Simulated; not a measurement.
# Quasiparticle gap of HfS2/HfS2 (1T bilayer)

How far does one-shot GW move the PBEsol gap of HfS2/HfS2 (1T bilayer)?

Main program and level: unnamed code; PBEsol, then G0W0 on it, plane waves, PAW.

## (1) The starting structure

The cell holds 6 atoms: 2 Hf and 4 S. Cell: a = 3.640 Å, b = 3.640 Å, c = 44.800 Å, α = 90.0°, β = 90.0°, γ = 120.0°. Regions: layer 1 (HfS2), 3 atoms (1 Hf and 2 S); layer 2 (HfS2), 3 atoms (1 Hf and 2 S). Vacuum lies along c.

Coordinates:

```cif
data_structure
_symmetry_space_group_name_H-M 'P 1'
_symmetry_Int_Tables_number 1
_cell_length_a 3.6400
_cell_length_b 3.6400
_cell_length_c 44.8000
_cell_angle_alpha 90.000
_cell_angle_beta 90.000
_cell_angle_gamma 120.000
_cell_volume 514.06
loop_
_atom_site_label
_atom_site_type_symbol
_atom_site_fract_x
_atom_site_fract_y
_atom_site_fract_z
_atom_site_occupancy
Hf1 Hf 0.00000 0.00000 0.43415 1
S2 S 0.33333 0.66667 0.46652 1
S3 S 0.66667 0.33333 0.40179 1
Hf4 Hf 0.66667 0.33333 0.56585 1
S5 S 0.00000 0.00000 0.59821 1
S6 S 0.33333 0.66667 0.53348 1
```

The start is a generated structure, not a measured one. At the settings of the band run the largest force is still 0.07 eV/Å. Spin-orbit coupling is left out unless a step names it. The Coulomb interaction is cut off across the vacuum.

## (2) Relaxing the structure

Gaps follow bond lengths, so the structure is brought to rest first.

This step: DFT, PBEsol-D3(BJ), plane waves, PAW; PAW set soft_1.

File input.yaml:

```yaml
crystal:
  lattice:
    - [3.64, 0.0, 0.0]
    - [-1.82, 3.1523324698, 0.0]
    - [0.0, 0.0, 44.8]
  atoms:
    - { symbol: Hf, position: [0.0, 0.0, 0.4341517857] }
    - { symbol: S, position: [0.3333333333, 0.6666666667, 0.4665178572] }
    - { symbol: S, position: [0.6666666667, 0.3333333333, 0.4017857142] }
    - { symbol: Hf, position: [0.6666666667, 0.3333333333, 0.5658482143] }
    - { symbol: S, position: [0.0, 0.0, 0.5982142858] }
    - { symbol: S, position: [0.3333333333, 0.6666666667, 0.5334821428] }
  periodic: [true, true, false]
kpoints:
  mp_grid: { grid: [6, 6, 1] }
hamiltonian:
  xc: pbesol
  dispersion: d3bj
  pseudopotentials: { kind: paw, paw: { folder: soft_1 }, xc_functional: pbe }
scf:
  occupations: { method: fermi_dirac, width: 0.02 }
relax:
  f_tol: 0.01
  max_steps: 100
  cell: {}
```

Started as:

```bash
dft run input.yaml --threads 8 --pin off --max-ram 17510MiB --backend cpu --events-out ev --progress --plain --runs-dir out
```

Numbers of over 12 decimals in the logs are rounded to 6 here.

Output:

```text
Engine: dft, aarch64-unknown-linux-gnu
Pseudopotentials: kind: paw
Pseudopotential: Hf, paw, valence charge 26, recommended cutoff 420 eV (normal), soft_1/Hf.paw
Pseudopotential: S, paw, valence charge 6, recommended cutoff 420 eV (normal), soft_1/S.paw
Functional definition: PBEsol
  exchange = pbesol_x
  correlation = pbesol_c
Crystal: 6 atoms, lattice volume = 514.057 Å³
Basis set: ecut = 420 eV, 9893 PW (Γ), exchange–correlation on 50×50×600 points (8 copies of the dense FFT grid, shifted against one another)
Bands: 46, of which v1, the nominal top of the filled ones, is band 38 counted from 1 (37 counted from 0)
Symmetry: 12 space group operations
Space group: P-3m1 (ITA 164), of the structure as read, at distance tolerance 8.0e-5 Å
k-points: 7 of 36
Non-local potential: Hf, projectors of the file, l = 0: 3, l = 1: 2, l = 2: 2, l = 3: 3
Non-local potential: S, projectors of the file, l = 0: 2, l = 1: 2, l = 2: 1
PAW form: soft (Blöchl's): semilocal exchange-correlation on the pseudo side does not see the compensation charge
PAW frozen core: Hf, regenerated for the run's functional, and the local potential with it (the file was generated under x = pbe(κ = 0.804, μ = 0.219515), c = pbe(β = 0.066725))
PAW frozen core: S, regenerated for the run's functional, and the local potential with it (the file was generated under x = pbe(κ = 0.804, μ = 0.219515), c = pbe(β = 0.066725))
PAW one-centre angular grid: Hf, 590 points (default); XC on 64 Gauss nodes
PAW one-centre angular grid: S, 110 points (default); XC on 64 Gauss nodes
Initial density: superposition of atomic densities (neutral atoms: chi_scale 0, normalization atom)
Initial wavefunctions: pseudopotential atomic-orbital guess
Functional: x = pbesol(κ = 0.804, μ = 0.123457), c = pbesol(β = 0.046)
SCF iter   1: F=—  HF=-34749.590058 eV  |F-HF|=—  |Δ(HF+E_count)|=         —  Δρ=2.57e-2  dr2=5.35e0  ethr=3.10e-3  ⟨swp⟩=15.9  Hψ=2159  notcnv=0
preconditioner: auto → Resta (q_TF=auto, 1.984 Å⁻¹)  ε∞=2.2  [insulator: Δε(μ)=1.832 eV  Ē_g=11.451 eV  σ=0.020 eV  W_gap=1.00  n_scr=28 (ndim 8)  ℏωp=12.7 eV  f_vac=0.723  D(μ)=0.00/eV (n_scr^D=0)  ε∞_Penn≈2.2  vacuum switching on, ρ_ref=9.5e-3 e/Å³]
SCF iter   2: F=—  HF=-34748.065756 eV  |F-HF|=—  |Δ(HF+E_count)|=    1.52e0  Δρ=1.01e-2  dr2=6.22e-1  ethr=3.10e-3  ⟨swp⟩=4.6  Hψ=831  notcnv=0  defer=16
SCF iter   3: F=—  HF=-34747.946435 eV  |F-HF|=—  |Δ(HF+E_count)|=   1.19e-1  Δρ=5.06e-3  dr2=1.35e-1  ethr=8.18e-4  ⟨swp⟩=4.0  Hψ=772  notcnv=0  defer=16
SCF iter   4: F=—  HF=-34747.930536 eV  |F-HF|=—  |Δ(HF+E_count)|=   1.59e-2  Δρ=2.16e-3  dr2=1.53e-2  ethr=1.77e-4  ⟨swp⟩=4.0  Hψ=655  notcnv=0  defer=16
SCF iter   5: F=—  HF=-34747.933703 eV  |F-HF|=—  |Δ(HF+E_count)|=   3.17e-3  Δρ=6.57e-4  dr2=1.62e-2  ethr=2.02e-5  ⟨swp⟩=4.1  Hψ=840  notcnv=0  defer=16
SCF iter   6: F=—  HF=-34747.931746 eV  |F-HF|=—  |Δ(HF+E_count)|=   1.96e-3  Δρ=2.09e-4  dr2=5.73e-4  ethr=2.02e-5  ⟨swp⟩=3.4  Hψ=486  notcnv=0  defer=16
SCF iter   7: F=—  HF=-34747.931757 eV  |F-HF|=—  |Δ(HF+E_count)|=   1.14e-5  Δρ=1.26e-4  dr2=6.34e-5  ethr=7.54e-7  ⟨swp⟩=3.3  Hψ=740  notcnv=0  defer=16
SCF iter   8: F=—  HF=-34747.931744 eV  |F-HF|=—  |Δ(HF+E_count)|=   1.30e-5  Δρ=4.44e-5  dr2=1.24e-5  ethr=8.34e-8  ⟨swp⟩=3.0  Hψ=747  notcnv=0  defer=16
SCF iter   9: F=—  HF=-34747.931751 eV  |F-HF|=—  |Δ(HF+E_count)|=   6.95e-6  Δρ=1.08e-5  dr2=8.19e-7  ethr=1.63e-8  ⟨swp⟩=3.0  Hψ=618  notcnv=0  defer=16
SCF iter  10: F=-34747.931753 eV  HF=-34747.931753 eV  |F-HF|=2.66e-8  |Δ(HF+E_count)|=   1.69e-6  Δρ=3.97e-6  dr2=7.98e-8  ethr=1.32e-10  ⟨swp⟩=5.7  Hψ=2038  notcnv=0
SCF 1 converged in 10 iterations: F = -34747.931753 eV  dr2 = 7.98e-8
  greatest PAW one-centre occupation: 0.998 electrons in one spin orbital (limit 2), on the Hf atom at site 3 (counted from 0), in its partial waves of l = 0
relax step   1: F+E_penalty+E_count = -34747.93175305 eV  Δ(F+E_penalty+E_count) = +0.000e0 eV  max|allowed force component| = 5.832e-1 eV/Å  Δτ_max = 0.0000 Å  P = -5.548 N/m  Ω = 514.057 Å³  fix = [c, alpha, beta]  reactions: c -0.000 N/m  (10 SCF iters, dr2 threshold 1.00e-7 eV, accepted)
[...]
relax step   2: F+E_penalty+E_count = -34748.00539980 eV  Δ(F+E_penalty+E_count) = -7.365e-2 eV  max|allowed force component| = 4.375e-1 eV/Å  Δτ_max = 0.1906 Å  P = +2.425 N/m  Ω = 490.968 Å³  energy of the carried Pulay correction = +1.422e-3 eV  fix = [c, alpha, beta]  reactions: c +0.000 N/m  (8 SCF iters, dr2 threshold 6.00e-7 eV, accepted)
[...]
relax step   3: F+E_penalty+E_count = -34748.03143448 eV  Δ(F+E_penalty+E_count) = -2.603e-2 eV  max|allowed force component| = 2.016e-2 eV/Å  Δτ_max = 0.0519 Å  P = -0.174 N/m  Ω = 494.851 Å³  energy of the carried Pulay correction = +1.179e-3 eV  fix = [c, alpha, beta]  reactions: c -0.000 N/m  (7 SCF iters, dr2 threshold 6.00e-7 eV, accepted)
[...]
relax step   4: F+E_penalty+E_count = -34748.03240618 eV  Δ(F+E_penalty+E_count) = -9.717e-4 eV  max|allowed force component| = 1.691e-2 eV/Å  Δτ_max = 0.0386 Å  P = +0.073 N/m  Ω = 493.579 Å³  energy of the carried Pulay correction = +1.258e-3 eV  fix = [c, alpha, beta]  reactions: c +0.000 N/m  (9 SCF iters, dr2 threshold 2.54e-8 eV, accepted)
[...]
relax step   5: F+E_penalty+E_count = -34748.03251185 eV  Δ(F+E_penalty+E_count) = -1.057e-4 eV  max|allowed force component| = 2.789e-3 eV/Å  Δτ_max = 0.0071 Å  P = -0.001 N/m  Ω = 494.162 Å³  energy of the carried Pulay correction = +1.222e-3 eV  fix = [c, alpha, beta]  reactions: c -0.000 N/m  (8 SCF iters, dr2 threshold 1.79e-8 eV, accepted)
[...]
relax step   6: F+E_penalty+E_count = -34748.03133676 eV  Δ(F+E_penalty+E_count) = +1.175e-3 eV  max|allowed force component| = 3.274e-3 eV/Å  Δτ_max = 0.0000 Å  P = -0.006 N/m  Ω = 494.162 Å³  fix = [c, alpha, beta]  reactions: c -0.000 N/m  stress off target by 5.69e-3 N/m on what of the cell is left free  SCF on the basis re-selected at this cell (its energy is not comparable with the rows above)  (9 SCF iters)
basis re-selected at this cell: Δ(F+E_penalty+E_count) = +1.175e-3 eV, ΔP = -0.005 N/m vs the last step (what re-selecting the basis moved, of the pressure what is left beyond the Pulay correction that the steps carried, after the strain that the cell walked since its last selection, with what the two solves' SCF thresholds leave and, on support functions, any second-order correction that the steps lacked; it is no measure of the basis error at this ecutwfc). The dense FFT grid was sized anew with the basis: this SCF ran on 24×24×300 points, the steps before it on 25×25×300, so part of this shift can come from that change (see relax.cell in the input reference). [rest of the remark cut]
SCF converged after 9 iterations
Free energy (F): -34748.031337 eV
Harris-Foulkes:  -34748.031337 eV  (|F-HF|=2.33e-10)
Internal energy: -34748.031337 eV  (E = F + TS)
E sigma→0 (E₀):  -34748.031337 eV
Fermi energy:    -5.791621 eV
--- Per-component energies (eV) ---
  E_band       = -1574.391126
  E_kinetic    = 1236.323502
  E_local      = -375013.223250  (includes V_loc(G=0)·N_el)
  E_nonlocal   = 274.869178
  E_hartree    = 186466.038867
  E_xc         = -881.034432
  E_vxc        = -839.197957  (∫ρ·V_xc dr)
  E_paw        = -17523.441971  (= ΣΔE_a)
  E_vpaw       = -165.240773  (= ΣTr[D̂ρ^β])
  E_aug_tail   = 0.000174  (compensation charges beyond the density's cutoff)
  E_ewald      = 170691.148838
  E_disp       = -1.462152  (pairwise vdW)
  E_core_change = 2.749910  (= ΣΔE_core)
  E_smearing   = -0.000000  (= −TS)
  E_closure    = -0.000000  (closes the sum)
  Σ components = -34748.031337   (vs F -34748.031337, Δ=0.00e0)
--- Forces (eV/Å), atoms counted from 1 ---
  atom   1  Hf    -0.00000000     0.00000000    -0.00052872
  atom   2  S      0.00000000     0.00000000     0.00054180
  atom   3  S     -0.00000000    -0.00000000    -0.00327428
  atom   4  Hf     0.00000000    -0.00000000     0.00052872
  atom   5  S      0.00000000     0.00000000     0.00327428
  atom   6  S      0.00000000    -0.00000000    -0.00054180
  max |Σ_I F_I| component: 1.85e-17 eV/Å
--- 2D stress c σ (N/m, compression-positive) ---
       -0.005686      -0.000000       0.000000
        0.000000      -0.005686      -0.000000
        0.000000      -0.000000      -0.000000
  P = ½ c Tr σ = -0.0057 N/m
--- Relaxed structure (5 steps of the walk, 5 accepted, 1 SCFs on fresh bases) ---
  F+E_penalty+E_count = -34748.03133676 eV   max|allowed force component| = 3.274e-3 eV/Å   (the final SCF, on the basis selected at the relaxed cell)
  cell:  # Å, volume = 494.1623 Å³
    - [3.568868, 0.0, 0]
    - [-1.784434, 3.090730, 0]
    - [0, 0, 44.8]
  atoms:
    - { symbol: Hf, position: [-6.19900065023636e-19, -1.239800130047259e-18, 0.431794] }
    - { symbol: S, position: [0.333333, 0.666667, 0.464128] }
    - { symbol: S, position: [0.666667, 0.333333, 0.399331] }
    - { symbol: Hf, position: [0.666667, 0.333333, 0.568206] }
    - { symbol: S, position: [6.455976560520719e-19, 1.2911953121041526e-18, 0.600669] }
    - { symbol: S, position: [0.333333, 0.666667, 0.535872] }
```

The job ended after 14 s (8 threads of Arm Neoverse V1, shared host; peak memory 1.1 GiB).

Step by step:

```tsv
step	energy less that of the first step (eV)	largest force component (eV/Å)	volume (Å³)
1	0.0000	0.5832	514.06
2	-0.0736	0.4375	490.97
3	-0.0997	0.0202	494.85
4	-0.1007	0.0169	493.58
5	-0.1008	0.0028	494.16
6*	-0.0996	0.0033	494.16
```

Relaxation steps marked * repeat the geometry before them on a plane-wave basis chosen anew for their cell, so energy and pressure can jump there.

Forces are held to the 12 operations that the run works with; a distortion that breaks them can't arise in this run.

```tsv
cell as run	before	after	change
a (Å)	3.640	3.569	-2.0 %
b (Å)	3.640	3.569	-2.0 %
```

The atoms that moved most (Å, along periodic axes as changes of fractional coordinates times the final cell, across vacuum about the mean position):

```tsv
atom	dx	dy	dz	length
S3	0.000	0.000	-0.110	0.110
S5	0.000	0.000	0.110	0.110
S2	0.000	0.000	-0.107	0.107
S6	0.000	0.000	0.107	0.107
Hf4	0.000	0.000	0.106	0.106
Hf1	0.000	0.000	-0.106	0.106
```

The relaxed structure:

```xyz
6
Lattice="3.5689 0.0000 0.0000 -1.7844 3.0907 0.0000 0.0000 0.0000 44.8000" Properties=species:S:1:pos:R:3
Hf    0.0000    0.0000   19.3444
S     0.0000    2.0605   20.7929
S     1.7844    1.0302   17.8900
Hf    1.7844    1.0302   25.4556
S     0.0000    0.0000   26.9100
S     0.0000    2.0605   24.0071
```

## (3) The PBEsol band structure

Levels along a band path, at the cheap level, show where the edges lie and whether the meshes to come will hold them.

This step: DFT, PBEsol, plane waves, PAW; PAW set soft_1.

The cell differs from the one that the last finished run ended in (c 44.800 → 41.200 Å).

File input.yaml:

```yaml
crystal:
  lattice:
    - [3.5688678233, 0.0, 0.0]
    - [-1.7844339116, 3.0907301977, 0.0]
    - [0.0, 0.0, 41.2]
  atoms:
    - { symbol: Hf, position: [0.0, 0.0, 0.4258347697] }
    - { symbol: S, position: [0.3333333333, 0.6666666667, 0.4609932661] }
    - { symbol: S, position: [0.6666666667, 0.3333333333, 0.3905343352] }
    - { symbol: Hf, position: [0.6666666667, 0.3333333333, 0.5741652303] }
    - { symbol: S, position: [0.0, 0.0, 0.6094656648] }
    - { symbol: S, position: [0.3333333333, 0.6666666667, 0.5390067339] }
  periodic: [true, true, false]
kpoints:
  mp_grid: { grid: [6, 6, 1] }
  band_path:
    path:
      - [0, 0, 0]
      - [0.5, 0, 0]
      - [0.3333333333333, 0.3333333333333, 0]
      - [0, 0, 0]
    npoints: 10
hamiltonian:
  xc: pbesol
  pseudopotentials: { kind: paw, paw: { folder: soft_1 }, xc_functional: pbe }
scf:
  occupations: { method: fermi_dirac, width: 0.02 }
  n_extra_bands: 6
output:
  eigenvalues: true
  forces: true
  stress: true
  write_density: true
  write_potential: true
  elf: true
  volumetric_format: npy
```

Output:

```text
[...]
Crystal: 6 atoms, lattice volume = 454.453 Å³
Basis set: ecut = 420 eV, 8759 PW (Γ), exchange–correlation on 48×48×576 points (8 copies of the dense FFT grid, shifted against one another)
Bands: 44, of which v1, the nominal top of the filled ones, is band 38 counted from 1 (37 counted from 0)
Symmetry: 12 space group operations
[...]
k-points: 7 of 36
[...]
SCF iter   1: F=—  HF=-34748.141082 eV  |F-HF|=—  |Δ(HF+E_count)|=         —  Δρ=2.69e-2  dr2=4.90e0  ethr=3.10e-3  ⟨swp⟩=17.0  Hψ=2098  notcnv=0
[...]
SCF iter  10: F=-34746.569196 eV  HF=-34746.569196 eV  |F-HF|=8.33e-9  |Δ(HF+E_count)|=   3.52e-7  Δρ=3.04e-6  dr2=3.23e-8  ethr=1.32e-10  ⟨swp⟩=29.3  Hψ=3987  notcnv=0
SCF 1 converged in 10 iterations: F = -34746.569196 eV  dr2 = 3.23e-8
[...]
NSCF: frozen V_eff on 31 k-points
WARN: The input density's exchange-correlation potential varies sharply where the density is thin. Do not read a vacuum level from v_tot or v_xc, or from such a field of the output density. On a cell that repeats whose density bears no net charge and no dipole along the vacuum's axis use v_es (v_loc + v_h of the components); under efield.dipole_correction with no amplitude use v_es + v_field, which holds any external [...]
SCF converged after 10 iterations
Free energy (F): -34746.569196 eV
[...]
Internal energy: -34746.569196 eV  (E = F + TS)
E sigma→0 (E₀):  -34746.569196 eV
Fermi energy:    -5.791691 eV
[...]
--- Forces (eV/Å), atoms counted from 1 ---
  atom   1  Hf     0.00000000    -0.00000000    -0.07222519
  atom   2  S      0.00000000    -0.00000000    -0.03219631
  atom   3  S     -0.00000000     0.00000000    -0.05508497
  atom   4  Hf    -0.00000000     0.00000000     0.07222519
  atom   5  S      0.00000000    -0.00000000     0.05508497
  atom   6  S     -0.00000000     0.00000000     0.03219631
  max |Σ_I F_I| component: 2.78e-17 eV/Å
--- 2D stress c σ (N/m, compression-positive) ---
        2.167857       0.000000       0.000000
        0.000000       2.167857       0.000000
        0.000000       0.000000       0.000000
  P = ½ c Tr σ = 2.1679 N/m
--- Band table (eV; the first three rows and the last of 7) ---
  k-point 0: bands = [... 34 lower, -6.3155, -6.3155, -6.2210, -6.2210, -4.3149, -4.3149, -4.3123, -4.3123, ... 2 higher]
  k-point 1: bands = [... 34 lower, -7.2364, -6.9465, -6.8673, -6.4659, -4.5115, -4.4441, -3.4941, -3.4619, ... 2 higher]
  k-point 2: bands = [... 34 lower, -7.5554, -7.4024, -7.3201, -6.9933, -5.1392, -4.9365, -2.5293, -2.4901, ... 2 higher]
  k-point 6: bands = [... 34 lower, -8.3003, -8.2135, -8.2135, -7.7334, -3.5042, -3.5042, -2.8704, -2.7034, ... 2 higher]
```

Elapsed: 5 s, on 8 threads; peak memory 1.2 GiB; 36 s of CPU time.

This step gave:

```
filled bands                    : 38
gap                             : 0.8666 eV
valence top at                  : Γ
conduction bottom at            : M
least direct gap                : 1.738 eV
cell height                     : 41.2 Å
thickness between outer atoms   : 9.020 Å
ionisation potential (top face) : 6.221 eV
electron affinity (top face)    : 5.354 eV
```

The gap is indirect, with the least direct gap 0.87 eV higher.

Electronic bands along the path, in eV, zero at the top of the highest nominally filled band:

```tsv
point	band 35	band 36	band 37	band 38	band 39	band 40	band 41	band 42
Γ	-0.09	-0.09	0.00	0.00	1.91	1.91	1.91	1.91
halfway	-1.05	-1.03	-0.97	-0.37	1.37	1.50	3.26	3.30
M	-1.69	-1.18	-1.14	-1.09	0.87	1.12	4.17	4.18
halfway	-2.31	-1.98	-1.65	-1.25	1.83	1.97	3.85	3.90
K	-2.08	-1.99	-1.99	-1.51	2.72	2.72	3.35	3.52
halfway	-1.77	-1.77	-1.00	-0.43	2.14	2.31	2.41	2.62
Γ	-0.09	-0.09	0.00	0.00	1.91	1.91	1.91	1.91
```

Valence density in the ca plane at fractional y = 0.000, with atoms of Hf and S within 0.2 Å of it. It is the smooth field of the valence electrons, not physical close to the nuclei.

Ten steps, logarithmic in the rise over the least value, from '0' (0 e/Å³) to '9' (46 e/Å³), each cell a mean:
```
00000000000000000000014897300000000000000012
00000000000000000000012443100000000000000012
00000000000000000000111111110000000000000011
00000000000000000001110000111100000011111100
00000000000000000001111000111100000011111100
00000000000000000000110000111000000011111100
00000000000000000000001221100000000000000011
00000000000000000000013675200000000000000012
00000000000000000000015998300000000000000012
```
Columns run along c (16.0 Å, from fractional 0.21 to 0.60 of the cell), rows up along a (3.6 Å). Atoms in or near the plane, at fractional coordinates: Hf at (0.43, 0.00).

ELF in the ca plane at fractional y = 0.000, with atoms of Hf and S within 0.2 Å of it. It is the smooth field of the valence electrons, not physical close to the nuclei.

Values, 5 rows by 16 columns, each cell a mean:
```
0.00 0.00 0.00 0.00 0.00 0.01 0.09 0.17 0.67 0.48 0.17 0.04 0.04 0.15 0.17 0.67
0.00 0.00 0.00 0.00 0.00 0.07 0.46 0.63 0.24 0.34 0.66 0.20 0.31 0.66 0.21 0.30
0.00 0.00 0.00 0.00 0.01 0.14 0.64 0.77 0.36 0.53 0.78 0.29 0.46 0.81 0.28 0.11
0.00 0.00 0.00 0.00 0.00 0.05 0.35 0.50 0.30 0.31 0.53 0.15 0.22 0.52 0.19 0.44
0.00 0.00 0.00 0.00 0.00 0.00 0.05 0.12 0.75 0.55 0.09 0.02 0.02 0.07 0.17 0.68
```
Columns run along c (16.0 Å, from fractional 0.21 to 0.60 of the cell), rows up along a (3.6 Å). Atoms in or near the plane, at fractional coordinates: Hf at (0.43, 0.00).

[end of part 1 of 2]

[Paths, hosts, dates, memory and timing lines, banners, echoed tables and standing remarks are left out of the program output.]

[Logs are printed without paths, hosts, clocks, repeated set-up lines and the standing remarks that a program may print on its own settings, such as how far it seeks lower states.]

[Runs of the session that timed out or met a known fault of the program may be left out.]

[Cells called generated may have been cut or substituted from an entry of the Crystallography Open Database or the Materials Project.]

[Hosts, paths, dates, database ids (printed as entryN), source tags and the programs' standing remarks are cut or masked in the printed files.]
